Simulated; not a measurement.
# The 3-layer 1T-SnS2 (AA) between two gates, part 2 of 2

Aim: screening and gap of the neutral 3-layer 1T-SnS2 (AA) between oppositely charged gates.

Plane-wave DFT, PBE-D3(BJ), built-in PAW.

So far, gap along the path (eV): step 3 (gated layer, displacement field 0, start network) 1.46; step 5 (displacement field -1.81 V/nm) 1.30; step 6 (displacement field 3.62 V/nm) 1.00; step 7 (displacement field -3.62 V/nm) 1.00; step 8 (displacement field 5.43 V/nm) 0.710.

### 9. The series together

This step: plane-wave DFT, PBE-D3(BJ), built-in PAW; response to a displacement field between two gates.

The potential behind each gate is read from every run and counted from the uncharged case.

Numbers from this step:

```yaml
electrostatic_distance_between_the_gates: 8.051 Å
geometric_distance_between_the_gates: 22.59 Å
```

Electron's potential behind the upper gate less behind the lower, less the value without field. Step of the electron's potential energy between the gates against displacement field D/eps0:

```tsv
displacement field D/eps0 (V/nm)	step of the electron's potential energy between the gates (eV)
-3.62	-2.92
-1.81	-1.46
0.00	0
1.81	1.46
3.62	2.92
5.43	4.36
```

The smaller of the gaps on the path and on the k-mesh, counted as 0 under 0.03 eV. Gap against displacement field D/eps0:

```tsv
displacement field D/eps0 (V/nm)	gap (eV)
-3.62	1.00
-1.81	1.30
0.00	1.46
1.81	1.30
3.62	1.00
5.43	0.710
```

By hand: 5.43 V/nm over the 22.59 Å between the sheets would give 12.27 V in vacuum; the run has 4.36 V, as over 8.04 Å.

### 10. Varying the input

This step: plane-wave DFT, PBE-D3(BJ), built-in PAW.

An input spoilt on purpose, to show how the run answers: it repeats the earlier run at 1.81 V/nm with basis.ENCUT to 400, and scf.max_iter set to 75.

Contents of input.yaml:

```yaml
crystal:
  lattice:
    - [3.667885222, 0.0, 0.0]
    - [-1.833942611, 3.1764817804, 0.0]
    - [0.0, 0.0, 55.9940122614]
  atoms:
    - { symbol: S, position: [0.6666666667, 0.3333333333, 0.369682385] }
    - { symbol: Sn, position: [0.0, 0.0, 0.3961574368] }
    - { symbol: S, position: [0.3333333333, 0.6666666667, 0.4225893655] }
    - { symbol: S, position: [0.6666666667, 0.3333333333, 0.473582824] }
    - { symbol: Sn, position: [0.0, 0.0, 0.5] }
    - { symbol: S, position: [0.3333333333, 0.6666666667, 0.526417176] }
    - { symbol: S, position: [0.6666666667, 0.3333333333, 0.5774106345] }
    - { symbol: Sn, position: [0.0, 0.0, 0.6038425632] }
    - { symbol: S, position: [0.3333333333, 0.6666666667, 0.630317615] }
  periodic: [true, true, false]
  symmetry: { detect: true }
kpoints:
  mp_grid: { grid: [24, 24, 1] }
  band_path:
    path: [[0, 0, 0], [0.5, 0, 0], [0.33333333, 0.33333333, 0], [0, 0, 0]]
    npoints: 16
hamiltonian:
  xc: pbe
  dispersion: d3bj
scf:
  occupations: { method: fermi_dirac, width: 0.02585 }
  convergence: { dr2_threshold: 1.0e-10 }
  max_iter: 75
output:
  forces: true
  eigenvalues: true
  write_potential: true
  write_density: true
  volumetric_format: npy
external_charges:
  - { charge: 0, barrier: 10, axis: 3, height: 37.794, sigma: 0.25 }
  - { charge: -0.011651, axis: 3, height: 39.294, sigma: 0.33 }
  - { charge: 0, barrier: 10, axis: 3, height: 18.2, sigma: 0.25 }
  - { charge: 0.011651, axis: 3, height: 16.7, sigma: 0.33 }
basis:
  ENCUT: 400
```

Command:

```console
$ dft run input.yaml --threads 4 --pin off --max-ram 6144MiB --backend cpu --events-out ev --progress --plain --runs-dir out
```

Elapsed: 0.02 s, on 4 threads of Intel Xeon Platinum 8375C at 2.90GHz (Ice Lake), shared host; peak memory 0.033 GiB.

The input was rejected at the start.

The program's message: “Error: YAML parse error: error: line 42 column 3: unknown field `ENCUT`, expected one of ecutwfc, ecutrho_ratio, smooth_cutoff_half_width, xc_grid, low_memory, fft_grid_basis, precision, gaussian, spl …”

The fault put into the input: a keyword of another program.

### 11. A changed input

Another changed input: it repeats the earlier run at 1.81 V/nm with scf.mixing.preconditioner to kerker_dos, scf.mixing.algorithm to msr1 and scf.mixing.beta to 0.5.

Edit input.yaml of step 10 so:

```diff
@@ -28,3 +28,3 @@
   convergence: { dr2_threshold: 1.0e-10 }
-  max_iter: 75
+  mixing: { preconditioner: kerker_dos, algorithm: msr1, beta: 0.5 }
 output:
@@ -40,3 +40 @@
   - { charge: 0.011651, axis: 3, height: 16.7, sigma: 0.33 }
-basis:
-  ENCUT: 400
```

It took 94 s on 4 threads; peak memory 1.9 GiB.

This step gave:

| Item | Value |
| --- | --- |
| gap on the k-mesh | 1.299 eV |
| gap along the path | 1.297 eV |
| smallest direct gap along the path | 1.524 eV |
| gap, the smaller of path and mesh | 1.297 eV |
| potential beyond the upper barrier and gate, less the barrier, from the Fermi level | 6.501 eV |

The electronic bands at the labelled points (eV, zero at the Fermi level of the run, which the smearing sets inside the gap):

```tsv
point	band 36	band 37	band 38	band 39	band 40	band 41	band 42	band 43
Γ	-0.96	-0.90	-0.77	-0.77	1.30	1.79	2.24	2.85
halfway	-1.12	-0.94	-0.85	-0.73	1.46	1.75	2.02	3.94
M	-1.33	-1.20	-1.12	-0.90	0.62	0.82	1.01	3.74
halfway	-1.53	-1.40	-1.17	-1.00	1.32	1.51	1.69	4.61
K	-1.50	-1.49	-1.08	-1.05	1.38	1.80	2.22	4.79
halfway	-1.56	-1.29	-0.96	-0.75	1.88	2.01	2.19	4.58
Γ	-0.96	-0.90	-0.77	-0.77	1.30	1.79	2.24	2.85
```

Force by atom:

```tsv
atom	x (eV/Å)	y (eV/Å)	z (eV/Å)	size
S1	0.000	0.000	0.059	0.059
Sn2	0.000	0.000	0.073	0.073
S3	0.000	0.000	-0.027	0.027
S4	0.000	0.000	-0.025	0.025
Sn5	0.000	0.000	0.052	0.052
S6	0.000	0.000	-0.027	0.027
S7	0.000	0.000	-0.027	0.027
Sn8	0.000	0.000	0.045	0.045
S9	0.000	0.000	-0.114	0.114
```

```tsv
quantity	this run	earlier run	difference
gap along the path (eV)	1.297	1.297	3.0e-6
smallest direct gap along the path (eV)	1.524	1.524	3.0e-6
gap on the k-mesh (eV)	1.299	1.299	3.0e-6
potential beyond the upper barrier and gate, less the barrier, from the Fermi level (eV)	6.501	6.501	0
```

Nothing in the table moves by 0.01 in its unit. The run took 20 SCF cycles against 19.

On this path the gap is indirect, 1.30 eV, with the valence top between Γ and M and the conduction bottom at M. The least direct gap is 1.52 eV.

### 12. Summary of results

```
gap with uncharged gates                 : 1.46 eV
electrostatic distance between the gates : 8.05 Å
geometric distance between the gates     : 22.6 Å
gap at 5.43 V/nm                         : 0.710 eV
```

The gap goes from 1.46 to 0.71 eV at 5.4 V/nm. The layers screen the field: the voltage is that of a vacuum gap 14.5 Å narrower than the real distance. The gates are charged sheets behind model barriers, not atoms. Gaps are the smaller of those on the path and on the mesh; band edges between these points would make them smaller still. Atoms moved by up to 1.6 Å in the relaxation, so the end structure is to be read from its coordinates and not from the name. Spin-orbit coupling is left out, which matters for the bands of elements this heavy.

[Logs are printed without paths, hosts, clocks, repeated set-up lines and the standing remarks that a program may print on its own settings, such as how far it seeks lower states.]

[Hosts, paths, dates, database ids (printed as entryN), source tags and the programs' standing remarks are cut or masked in the printed files.]

[Maps of the electrostatic potential energy from the program leave out the sawtooth potential of an applied field or a dipole correction, so their vacuum need not be flat; planar profiles and work functions include it.]
